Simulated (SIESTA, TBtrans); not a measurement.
# 21 atomic layers of GaSb(001), Sb-terminated, between W(100) leads (relaxed at zero bias, lead layers held): electron transport, part 2 of 3

Aim: how much does the transmission of 21 atomic layers of GaSb(001), Sb-terminated, between W(100) leads (relaxed at zero bias, lead layers held) hang on the level of theory, and what does each level cost? The current runs along the third cell vector; the first and last atoms are layers of the leads.

SIESTA 5.4.2 and TBtrans 5.4.2; PBE, numerical atomic orbitals (DZP), PseudoDojo norm-conserving files converted to PSML; other levels are named step by step (the session's first sound run).

So far. Step 2 (Relaxation with the leads held): The path lists 10 of the run's 11 geometries; the energy of the last one is missing from the table. From the first geometry to the last the energy changes by -1.07 eV. Step 3 (Bulk run of the lead): SIESTA lists orbital radii in bohr. The longest on the lead's atoms, 6.68 bohr, is 3.54 Å, so two such orbitals overlap up to 7.07 Å; the nearest atoms of layers two apart are 8.26 Å apart.

## (4) Self-consistent junction, 0 V, case PBE, DZP, periodic

This step: PBE, numerical atomic orbitals (DZP), PseudoDojo norm-conserving files converted to PSML; periodic run of the junction (SIESTA 5.4.2).

System of this step: 21 atomic layers of GaSb(001), Sb-terminated, between W(100) leads as built, then relaxed. The cell holds 47 atoms: 26 W, 11 Sb and 10 Ga. Its edges and angles: a = 4.497 Å, b = 4.497 Å, c = 53.789 Å, α = 90.0°, β = 90.0°, γ = 90.0°. Regions: left electrode layer, 8 atoms (8 W); scattering region, 31 atoms (10 W, 11 Sb and 10 Ga); right electrode layer, 8 atoms (8 W). The structure's axis is c.

The junction runs as a periodic cell, and its Hamiltonian is saved for the transmission.

DEV.fdf

```
SystemLabel DEV
NumberOfAtoms 47
NumberOfSpecies 3
%block ChemicalSpeciesLabel
  1 74 W
  2 51 Sb
  3 31 Ga
%endblock ChemicalSpeciesLabel
LatticeConstant 1.0 Ang
%block LatticeVectors
  4.497199 0.000000 0.000000
  0.000000 4.497199 0.000000
  0.000000 0.000000 53.788821
%endblock LatticeVectors
AtomicCoordinatesFormat Ang
%block AtomicCoordinatesAndAtomicSpecies
  0.000000 0.000000 0.795000 1
  2.248600 2.248600 0.795000 1
  2.248600 0.000000 2.385000 1
  0.000000 2.248600 2.385000 1
  0.000000 0.000000 3.975000 1
  2.248600 2.248600 3.975000 1
  2.248600 0.000000 5.565000 1
  0.000000 2.248600 5.565000 1
  0.000000 0.000000 7.148436 1
  2.248600 2.248600 7.206462 1
  2.248600 0.000000 8.695913 1
  0.000000 2.248600 8.681557 1
  0.000001 0.000001 10.452680 2
  2.248600 0.000000 12.311991 3
  2.248600 2.248600 13.862475 2
  0.000000 2.248600 15.443420 3
  0.000001 0.000000 16.969684 2
  2.248601 0.000002 18.494660 3
  2.248600 2.248601 20.009620 2
  0.000000 2.248600 21.531999 3
  0.000000 0.000000 23.054149 2
  2.248600 0.000000 24.576662 3
  2.248600 2.248600 26.099464 2
  0.000000 2.248600 27.622164 3
  0.000000 0.000000 29.144523 2
  2.248600 0.000000 30.666846 3
  2.248600 2.248600 32.189393 2
  0.000000 2.248600 33.704767 3
  0.000000 0.000000 35.230067 2
  2.248600 0.000000 36.756404 3
  2.248600 2.248600 38.336761 2
  0.000000 2.248600 39.885671 3
  0.000000 0.000000 41.740427 2
  2.248600 0.000001 43.518908 1
  0.000000 2.248600 43.502729 1
  0.000004 0.000005 45.051362 1
  2.248600 2.248600 44.993309 1
  2.248600 0.000001 46.642929 1
  0.000001 2.248600 46.646329 1
  0.000000 0.000000 48.223821 1
  2.248600 2.248600 48.223821 1
  2.248600 0.000000 49.813821 1
  0.000000 2.248600 49.813821 1
  0.000000 0.000000 51.403821 1
  2.248600 2.248600 51.403821 1
  2.248600 0.000000 52.993821 1
  0.000000 2.248600 52.993821 1
%endblock AtomicCoordinatesAndAtomicSpecies
XC.Functional GGA
XC.Authors PBE
PAO.BasisSize DZP
PAO.EnergyShift 0.01 Ry
PAO.SplitNorm 0.15
Mesh.Cutoff 300 Ry
ElectronicTemperature 300 K
Spin non-polarized
MaxSCFIterations 200
SCF.MustConverge true
SCF.DM.Tolerance 0.0001
SCF.H.Tolerance 0.001 eV
SCF.Mixer.Method Pulay
SCF.Mixer.Weight 0.05
SCF.Mixer.History 10
WriteMullikenPop 1
%block kgrid.MonkhorstPack
  6 0 0 0.0
  0 6 0 0.0
  0 0 2 0.0
%endblock kgrid.MonkhorstPack
%block TS.Elecs
  Left
  Right
%endblock TS.Elecs
%block TS.Elec.Left
  HS ELEC.TSHS
  DM-init bulk
  chemical-potential Left
  semi-inf-direction -A3
  electrode-position 1
  bulk true
  Eta 0.0001 eV
  Out-of-core true
  tbt.Out-of-core false
%endblock TS.Elec.Left
%block TS.Elec.Right
  HS ELEC.TSHS
  DM-init bulk
  chemical-potential Right
  semi-inf-direction +A3
  electrode-position end -1
  bulk true
  Eta 0.0001 eV
  Out-of-core true
  tbt.Out-of-core false
%endblock TS.Elec.Right
%block TS.ChemPots
  Left
  Right
%endblock TS.ChemPots
%block TS.ChemPot.Left
  mu V/2
  contour.eq
    begin
      C-Left
      T-Left
    end
%endblock TS.ChemPot.Left
%block TS.Contour.C-Left
  part circle
  from -100.0 eV + V/2 to -10 kT + V/2
  points 40
  method g-legendre
%endblock TS.Contour.C-Left
%block TS.Contour.T-Left
  part tail
  from prev to inf
  points 10
  method g-fermi
%endblock TS.Contour.T-Left
%block TS.ChemPot.Right
  mu -V/2
  contour.eq
    begin
      C-Right
      T-Right
    end
%endblock TS.ChemPot.Right
%block TS.Contour.C-Right
  part circle
  from -100.0 eV - V/2 to -10 kT - V/2
  points 40
  method g-legendre
%endblock TS.Contour.C-Right
%block TS.Contour.T-Right
  part tail
  from prev to inf
  points 10
  method g-fermi
%endblock TS.Contour.T-Right
TS.Elecs.Neglect.Principal true
TS.Contours.Eq.Pole 2.5 eV
%block TS.Contours.nEq
  neq
%endblock TS.Contours.nEq
%block TS.Contour.nEq.neq
  part line
  from -|V|/2 - 5 kT to |V|/2 + 5 kT
  delta 0.02 eV
  method mid-rule
%endblock TS.Contour.nEq.neq
Diag.ParallelOverK true
SaveElectrostaticPotential true
DM.UseSaveDM true
SolutionMethod diagon
TS.HS.Save true
```

Launch:

```sh
OMP_NUM_THREADS=1 mpirun -n 4 siesta DEV.fdf > periodic.scf0.out
```

Output:

```text
[set-up: chosen lines alone; mixer, timer, moment and ruler lines and repeats of a warning are left out throughout]
                           *  WELCOME TO SIESTA  *
reinit: Reading from file DEV.fdf
reinit: System Label: DEV
Semicore shell(s) with  8 electrons included in the valence for W
Semicore shell(s) with 10 electrons included in the valence for Sb
Semicore shell(s) with 10 electrons included in the valence for Ga
# WARNING: This information might be incomplete!
siesta: System type = bulk
initatomlists: Number of atoms, orbitals, and projectors:     47   872  1210
redata: Spin configuration                          = none
redata: Mesh Cutoff                                 =   300.0000 Ry
redata: Max. number of SCF Iter                     =      200
Total number of electrons:   659.000000
siesta: k-grid: Number of k-points = 46
Attempting to read DM from file... Failed...
InitMesh: MESH = 48 x 48 x 576 = 1327104
InitMesh: Mesh cutoff (required, used) =   300.000   314.848 Ry
[...]
iscf     Eharris(eV)        E_KS(eV)     FreeEng(eV)     dDmax    Ef(eV) dHmax(eV)
   scf:    1  -101013.212413  -101450.110568  -101450.146902  1.337115 -2.494187106.508215
   scf:    2     9786.041900   -66107.879607   -66107.945965  1.757344 -4.096266**********
   scf:    3   -98656.780759  -101575.409081  -101575.451160  1.769525 -2.618491 60.928332
   scf:    4  -101611.003685  -101598.659326  -101598.697584  0.057686 -2.729394 56.711111
   scf:    5  -101634.885241  -101620.539372  -101620.582272  0.048267 -2.752954 39.313857
   scf:    6  -101627.173452  -101625.020382  -101625.065046  0.020379 -2.760483 35.704852
   scf:    7  -101651.950640  -101645.966224  -101646.014061  0.083077 -2.958854  6.409231
   scf:    8  -101653.091159  -101651.177322  -101651.227701  0.146772 -3.293768  7.846720
   scf:    9  -101650.057407  -101651.101070  -101651.150213  0.075342 -3.451181 11.718141
   scf:   10  -101653.213411  -101652.339908  -101652.390229  0.015097 -3.458846  8.903437
   scf:   11  -101653.888638  -101653.211731  -101653.263536  0.015002 -3.451876  6.125091
   scf:   12  -101653.517303  -101653.428064  -101653.480848  0.012309 -3.439310  5.271962
   scf:   13  -101654.019952  -101653.857905  -101653.912356  0.004985 -3.410526  2.038170
   scf:   14  -101653.860855  -101653.915749  -101653.971370  0.006064 -3.383048  0.550802
   scf:   15  -101653.890447  -101653.921458  -101653.976455  0.004588 -3.402567  0.737683
   scf:   16  -101653.934000  -101653.928739  -101653.983892  0.000734 -3.398652  0.439333
   scf:   17  -101653.934717  -101653.933316  -101653.988662  0.001366 -3.393577  0.086990
   scf:   18  -101653.934999  -101653.934682  -101653.989919  0.001623 -3.394437  0.193848
   scf:   19  -101653.936020  -101653.935826  -101653.991184  0.001164 -3.392228  0.066339
   scf:   20  -101653.936495  -101653.936232  -101653.991558  0.000856 -3.392808  0.040285
   scf:   21  -101653.936514  -101653.936396  -101653.991731  0.000711 -3.392017  0.016038
   scf:   22  -101653.936443  -101653.936421  -101653.991753  0.000177 -3.391681  0.013731
   scf:   23  -101653.936454  -101653.936439  -101653.991768  0.000200 -3.391297  0.008530
   scf:   24  -101653.936455  -101653.936448  -101653.991775  0.000118 -3.391100  0.007449
   scf:   25  -101653.936461  -101653.936455  -101653.991781  0.000086 -3.391037  0.004873
   scf:   26  -101653.936472  -101653.936464  -101653.991788  0.000201 -3.390956  0.002247
   scf:   27  -101653.936467  -101653.936466  -101653.991789  0.000038 -3.390951  0.001461
   scf:   28  -101653.936468  -101653.936467  -101653.991790  0.000039 -3.390903  0.001198
   scf:   29  -101653.936470  -101653.936468  -101653.991791  0.000054 -3.390856  0.001302
   scf:   30  -101653.936472  -101653.936470  -101653.991791  0.000058 -3.390781  0.001495
   scf:   31  -101653.936471  -101653.936471  -101653.991791  0.000026 -3.390739  0.000597
SCF Convergence by DM+H criterion
max |DM_out - DM_in|         :     0.0000261971
max |H_out - H_in|      (eV) :     0.0005973094
SCF cycle converged after 31 iterations
[...]
siesta: E_KS(eV) =          -101653.9365
[...]
Max    0.351955    constrained
[...]
siesta: Final energy (eV):
siesta:  Band Struct. =  -17674.177469
siesta:       Kinetic =   47266.821270
siesta:       Hartree =  250128.091354
siesta:         Edftu =       0.000000
siesta:       Eso     =       0.000000
siesta:    Ext. field =       0.000000
siesta:         Exch. =  -22725.397059
siesta:         Corr. =   -1477.069425
siesta:     Bulk bias =       0.000000
siesta:   Exch.-corr. =  -24202.466483
siesta:  Ion-electron = -549332.241454
siesta:       Ion-ion =  174485.858843
siesta:       Ekinion =       0.000000
siesta: D3 dispersion =       0.000000
siesta:         Total = -101653.936471
siesta:         Fermi =      -3.390739
[...]
WARNING: BASIS_ENTHALPY and BASIS_HARRIS_ENTHALPY files are deprecated. They will be removed in future releases.
[...]
Job completed
Job completed
```

The job ended after 15 min (4 MPI ranks of Arm Neoverse V2, shared host; peak memory 2.1 GiB).

This step gave:

```
free energy  : -101653.9918 eV
Fermi energy : -3.391 eV
orbitals     : 872
lead step    : 0.04966 eV
```

This run is periodic; the leads' self-energies come in only at the next step. Counted from each run's Fermi level, the end layer's on-site energies lie 0.050 eV from those of the bulk electrode, a small step on average. The largest force on an atom between the electrode layers is 0.35 eV/Å.

## (5) Transmission at zero bias, case PBE, DZP, periodic

This step: PBE, numerical atomic orbitals (DZP), PseudoDojo norm-conserving files converted to PSML; Hamiltonian of the periodic cell between leads' self-energies (TBtrans 5.4.2).

T(E) comes from the Green function of the saved Hamiltonian with both leads attached, energy by energy.

TBT.fdf

```
TS.Voltage 0 eV
TBT.HS DEV.TSHS
%block TBT.k
  6 0 0 0.0
  0 6 0 0.0
  0 0 1 0.0
%endblock TBT.k
%block TBT.Contour.line
  from -1.02 eV to 1.02 eV
  delta 0.04 eV
  method mid-rule
%endblock TBT.Contour.line
TBT.T.Bulk true
TBT.DOS.Gf true
TBT.T.Eig 3
TBT.Elecs.Eta 0.0001 eV
%include DEV.fdf
```

Launch:

```sh
OMP_NUM_THREADS=1 mpirun -n 4 tbtrans TBT.fdf > periodic.tbt0.out
```

Output:

```text
[set-up: chosen lines alone; mixer, timer, moment and ruler lines and repeats of a warning are left out throughout]
                           *  WELCOME TO TBtrans  *
reinit: Reading from file TBT.fdf
reinit: System Label: DEV
tbt: Number of transport k-points = 20
tbt: Electronic temperature (reference)             =  300.0000 K
tbt: No applied bias
tbt:           >> Electrodes <<
tbt: >> Left
tbt:   Chemical shift                               =    0.000000 eV
tbt:   Electronic temperature                       =  300.000000 K
tbt:   Electrode self-energy imaginary Eta          =  0.1000E-03 eV
tbt: >> Right
tbt:   Chemical shift                               =    0.000000 eV
tbt:   Electronic temperature                       =  300.000000 K
tbt:   Electrode self-energy imaginary Eta          =  0.1000E-03 eV
ts:              >> TBtrans contour <<
 Left principal cell is perfect!
 Right principal cell is perfect!
Region (31): [A]-device
  [ 9 -- 39 ]
  [ 1 -- 8 ]
  [ 9 -- 14 ]
  [ 40 -- 47 ]
  [ 33 -- 39 ]
Region (6): [TRI] device region
tbt: [memory] sum of electrode and sparse: 25.708 MB
tbt: Estimated file size of DEV.TBT.nc: 3.425 MB
[...]
Currents (ensure entire Fermi function window):
Left -> Right, V [V] / I [A]:  0.00000     V /  0.00000     A
Left -> Right, V [V] / P [W]:  0.00000     V /  0.00000     W
```

Wall time 90 s (4 MPI ranks); peak memory 0.3 GiB.

This step gave:

```yaml
transmission_at_the_fermi_level: 0.002498
open_channels_of_the_lead: 2.166
conductance: 0.002561 G₀
conductance_per_area: 9.81e11 S/m²
```

One spin. The transmission by energy, zero at the Fermi level:

| energy (eV) | transmission |
| --- | --- |
| -1.000 | 0.0545 |
| -0.920 | 0.0204 |
| -0.800 | 0.0437 |
| -0.760 | 0.127 |
| -0.720 | 0.0707 |
| -0.600 | 0.0984 |
| -0.520 | 0.0135 |
| -0.440 | 0.0633 |
| -0.320 | 0.0197 |
| -0.240 | 0.0145 |
| -0.160 | 0.00429 |
| -0.040 | 0.00212 |
| 0.000 | 0.00250 |
| 0.040 | 0.00285 |
| 0.160 | 0.00468 |
| 0.240 | 0.0275 |
| 0.320 | 0.0809 |
| 0.440 | 0.135 |
| 0.520 | 0.149 |
| 0.600 | 0.156 |
| 0.720 | 0.169 |
| 0.800 | 0.286 |
| 0.920 | 0.171 |
| 1.000 | 0.129 |

At the mean Fermi level; k in fractions of b1, b2. Transmission by k:

| k1 | k2 | weight | t |
| --- | --- | --- | --- |
| -0.3333 | 0 | 0.05556 | 0.00626 |
| -0.1667 | 0 | 0.05556 | 0.01667 |
| 0 | 0 | 0.02778 | 1.11e-4 |
| 0.5 | 0 | 0.02778 | 1.30e-7 |
| -0.3333 | 0.1667 | 0.05556 | 2.67e-7 |
| -0.1667 | 0.1667 | 0.05556 | 2.51e-6 |
| 0 | 0.1667 | 0.05556 | 0.01359 |
| 0.1667 | 0.1667 | 0.05556 | 2.51e-6 |
| 0.3333 | 0.1667 | 0.05556 | 2.67e-7 |
| 0.5 | 0.1667 | 0.05556 | 1.40e-14 |
| -0.3333 | 0.3333 | 0.05556 | 1.61e-5 |
| -0.1667 | 0.3333 | 0.05556 | 3.67e-7 |
| 0 | 0.3333 | 0.05556 | 0.008354 |
| 0.1667 | 0.3333 | 0.05556 | 3.67e-7 |
| 0.3333 | 0.3333 | 0.05556 | 1.61e-5 |
| 0.5 | 0.3333 | 0.05556 | 1.47e-7 |
| -0.3333 | 0.5 | 0.05556 | 2.23e-8 |
| -0.1667 | 0.5 | 0.05556 | 7.49e-15 |
| 0 | 0.5 | 0.02778 | 1.53e-7 |
| 0.5 | 0.5 | 0.02778 | 4.50e-6 |

Mulliken DOS an atom, one spin over height of the atomic layer and energy from the Fermi level.

Ten even steps from '0' (0.00 states/eV) to '9' (2.25 states/eV), each cell a mean:
```
22001000000000000000100217
22111000000000000000111216
11100000000000000000001116
11111000000000000000101115
11100000000000000000001115
11000000000000000000000115
12101000000000000000102218
11000000000000000000000119
25320000000000000000000118
01000000000000000000000106
12000000000000000000000205
13100000000000000000000216
01000000000000000000000105
01000000000000000000111314
13000000000000000000001314
11000000000000000000000214
12000000000000000000000214
12000000000000000000000314
12000000000000000000000113
11000000000000000000000112
11000000000000000000000113
11000000000000000000000112
```
Columns: height of the atomic layer (Å) from 7.18 to 46.6 (not evenly spaced); rows upwards: energy from the Fermi level (eV) from -1 to 1.

One spin. Open channels of the lead against energy, zero at the Fermi level:

| energy (eV) | open channels of the lead |
| --- | --- |
| -1.000 | 2.72 |
| -0.920 | 2.72 |
| -0.800 | 2.72 |
| -0.720 | 2.72 |
| -0.600 | 2.72 |
| -0.520 | 2.50 |
| -0.440 | 2.61 |
| -0.320 | 2.39 |
| -0.240 | 2.39 |
| -0.160 | 2.28 |
| -0.040 | 2.10 |
| 0.000 | 2.17 |
| 0.040 | 2.28 |
| 0.160 | 2.72 |
| 0.240 | 2.83 |
| 0.320 | 3.28 |
| 0.440 | 3.61 |
| 0.520 | 3.61 |
| 0.600 | 3.83 |
| 0.720 | 4.55 |
| 0.800 | 4.78 |
| 0.920 | 4.78 |
| 1.000 | 4.55 |

One spin; device region. Density of states, device against energy, zero at the Fermi level; read off at these points:

| energy (eV) | density of states, device (states/eV) |
| --- | --- |
| -1.000 | 4.49 |
| -0.960 | 9.70 |
| -0.920 | 4.55 |
| -0.800 | 4.43 |
| -0.720 | 5.28 |
| -0.600 | 9.26 |
| -0.520 | 5.66 |
| -0.440 | 6.66 |
| -0.320 | 7.77 |
| -0.240 | 5.11 |
| -0.200 | 9.84 |
| -0.160 | 5.09 |
| -0.040 | 8.37 |
| 0.000 | 6.58 |
| 0.040 | 8.15 |
| 0.160 | 5.91 |
| 0.240 | 16.4 |
| 0.320 | 9.30 |
| 0.440 | 14.0 |
| 0.520 | 5.97 |
| 0.600 | 6.14 |
| 0.720 | 8.84 |
| 0.800 | 9.19 |
| 0.840 | 9.95 |
| 0.920 | 9.74 |
| 1.000 | 9.09 |

Table of eigenchannel transmission by energy, zero at the Fermi level:

| energy (eV) | channel 1 | channel 2 | channel 3 |
| --- | --- | --- | --- |
| -1.000 | 0.0393 | 0.0152 | 2.7e-5 |
| -0.920 | 0.0106 | 0.00975 | 3.1e-5 |
| -0.880 | 0.0111 | 0.00785 | 4.6e-5 |
| -0.800 | 0.0326 | 0.0110 | 1.1e-4 |
| -0.720 | 0.0458 | 0.0246 | 3.0e-4 |
| -0.640 | 0.0401 | 0.00585 | 2.7e-5 |
| -0.600 | 0.0958 | 0.00259 | 2.6e-7 |
| -0.520 | 0.0122 | 0.00126 | 4.2e-5 |
| -0.440 | 0.0610 | 0.00228 | 1.5e-9 |
| -0.360 | 0.0210 | 0.00266 | 5.2e-6 |
| -0.320 | 0.0192 | 4.3e-4 | 3.5e-8 |
| -0.240 | 0.0143 | 1.3e-4 | 3.4e-7 |
| -0.160 | 0.00423 | 5.8e-5 | 3.2e-7 |
| -0.120 | 0.00243 | 9.5e-5 | 1.8e-7 |
| -0.040 | 0.00210 | 1.9e-5 | 5.7e-8 |
| 0.000 | 0.00249 | 9.7e-6 | 3.4e-8 |
| 0.040 | 0.00284 | 6.4e-6 | 2.3e-8 |
| 0.120 | 0.00379 | 3.7e-6 | 1.7e-8 |
| 0.160 | 0.00468 | 3.4e-6 | 1.4e-8 |
| 0.240 | 0.0217 | 0.00588 | 2.6e-8 |
| 0.320 | 0.0746 | 0.00626 | 6.0e-8 |
| 0.360 | 0.0463 | 0.00844 | 8.5e-8 |
| 0.440 | 0.0942 | 0.0407 | 2.2e-7 |
| 0.520 | 0.117 | 0.0312 | 2.2e-7 |
| 0.600 | 0.144 | 0.0119 | 2.3e-7 |
| 0.640 | 0.147 | 0.0117 | 2.4e-7 |
| 0.720 | 0.145 | 0.0241 | 3.4e-8 |
| 0.800 | 0.227 | 0.0586 | 2.1e-7 |
| 0.880 | 0.124 | 0.0126 | 1.3e-6 |
| 0.920 | 0.159 | 0.0121 | 2.8e-6 |
| 1.000 | 0.126 | 0.00345 | 1.9e-6 |

The conductance is 0.00256 G0. At the Fermi level one eigenchannel carries it, with T = 0.0025 (means over the transverse mesh). The layers next to the electrodes carry up to 4.2 times the density of states of their neighbours, as a mean over the energy window, which a clean join to the bulk electrodes would not give, so these densities of states aren't the junction's own. In two junctions of this kind that were run again with their own Hamiltonian in the electrode layers, the excess vanished and the conductance moved by 4 and 5 % (one of them with a smaller broadening too); single k-points can move more. By hand: With G0 = 2e²/h = 77.48 µS, G = 0.00256 × 77.48 µS = 0.198 µS, a resistance of 5.04 MΩ a cell. Per area that is a resistance of 1.02 Ω µm². The largest transmission lies at k = (-0.17, 0.00), 0.017.

## (6) The junction at zero bias, case basis SZP

This step: PBE, numerical atomic orbitals (SZP), PseudoDojo norm-conserving files converted to PSML; periodic run of the junction (SIESTA 5.4.2).

Changed here: basis SZP. A smaller basis is cheaper as a rule and a larger one more complete; the conductance shows what that is worth. The electrode was run again at this level first.

DEV.fdf, as its differences from that of step 4:

```diff
@@ -66,3 +66,3 @@
 XC.Authors PBE
-PAO.BasisSize DZP
+PAO.BasisSize SZP
 PAO.EnergyShift 0.01 Ry
```

Launch:

```sh
OMP_NUM_THREADS=1 mpirun -n 4 siesta DEV.fdf > szp.scf0.out
```

Output:

```text
[...]
initatomlists: Number of atoms, orbitals, and projectors:     47   632  1210
siesta: k-grid: Number of k-points = 46
Attempting to read DM from file... Failed...
InitMesh: MESH = 48 x 48 x 576 = 1327104
[...]
iscf     Eharris(eV)        E_KS(eV)     FreeEng(eV)     dDmax    Ef(eV) dHmax(eV)
[...]
scf:   25  -101645.095200  -101645.095188  -101645.146112  0.000123 -3.394674  0.005115
   scf:   26  -101645.095207  -101645.095198  -101645.146118  0.000139 -3.394378  0.001799
   scf:   27  -101645.095205  -101645.095202  -101645.146119  0.000049 -3.394221  0.002056
   scf:   28  -101645.095203  -101645.095202  -101645.146120  0.000008 -3.394222  0.000890
[...]
SCF Convergence by DM+H criterion
max |DM_out - DM_in|         :     0.0000082683
max |H_out - H_in|      (eV) :     0.0008903917
SCF cycle converged after 28 iterations
siesta:         Total = -101645.095202
siesta:         Fermi =      -3.394222
Job completed
```

It took 5.9 min on 4 MPI ranks; peak memory 1.7 GiB.

This step gave:

- free energy: -101645.1461 eV
- Fermi energy: -3.394 eV
- orbitals: 632
- lead step: 0.05088 eV

Counted from each run's Fermi level, the end layer's on-site energies lie 0.051 eV from those of the bulk electrode, a step that scatters a little. The largest force on an atom between the electrode layers is 0.42 eV/Å.

(Continued in part 3 of 3.)

[Logs are printed without paths, hosts, clocks, repeated set-up lines and the standing remarks that a program may print on its own settings, such as how far it seeks lower states.]

[Hosts, paths, dates, database ids (printed as entryN), source tags and the programs' standing remarks are cut or masked in the printed files.]

[The hand estimate by Mott's formula is printed only where it lies within 25 % of the full integral.]
